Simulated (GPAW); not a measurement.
Planning a run of GPAW 26.7.0 on BiB3As2 (ordered alloy, started on the zincblende lattice) (P3m1). The input:

The structure was built from a prototype and need not be the compound's stable phase.

```python
import json
import numpy as np
from gpaw.mpi import world
from ase import Atoms
from gpaw import GPAW, PW, FermiDirac

atoms = Atoms(['As', 'B', 'As', 'B', 'Bi', 'B'],
    cell=[[3.5712164988, 0.0000000000, 0.0000000000],
      [-1.7856082494, 3.0927642104, 0.0000000000],
      [0.0000000000, 0.0000000000, 8.7710972299]],
    scaled_positions=[[0.0000000000, 0.0000000000, 0.0073387163],
      [0.3333333333, 0.6666666667, 0.0835058714],
      [0.3333333333, 0.6666666667, 0.3215169916],
      [0.6666666667, 0.3333333333, 0.3956336213],
      [0.6666666667, 0.3333333333, 0.6684303642],
      [0.0000000000, 0.0000000000, 0.7735731859]],
    pbc=(True, True, True))
calc = GPAW(mode=PW(600),
    xc='PBE',
    kpts={'size': (6, 6, 4), 'gamma': True},
    occupations=FermiDirac(0.001),
    nbands=-9,
    convergence={'density': 1e-6, 'bands': -3},
    maxiter=100,
    txt='gs.txt')
atoms.calc = calc
res = {'energy': atoms.get_potential_energy()}
kpts = calc.get_ibz_k_points()
res['kpts'] = kpts
res['eigenvalues'] = [calc.get_eigenvalues(kpt=k) for k in range(len(kpts))]
res['n_electrons'] = calc.get_number_of_electrons()
calc.write('gs.gpw')

if world.rank == 0:
    with open('result.json', 'w') as f:
        json.dump(res, f, default=lambda x: x.tolist())
```

```sh
mpirun -n 4 gpaw python run.py
```

Estimate wall time and host memory on 4 MPI ranks of Arm Neoverse V1, shared host.

It took 18 s; on shared hardware allow 8.9 s to 36 s. Peak host memory was 0.79 GiB.

[Paths, hosts, dates, memory and timing lines, banners, echoed tables and standing remarks are left out of the program output.]

[Logs are printed without paths, hosts, clocks, repeated set-up lines and the standing remarks that a program may print on its own settings, such as how far it seeks lower states.]

[Runs of the session that timed out or met a known fault of the program may be left out.]

[Hosts, paths, dates, database ids (printed as entryN), source tags and the programs' standing remarks are cut or masked in the printed files.]
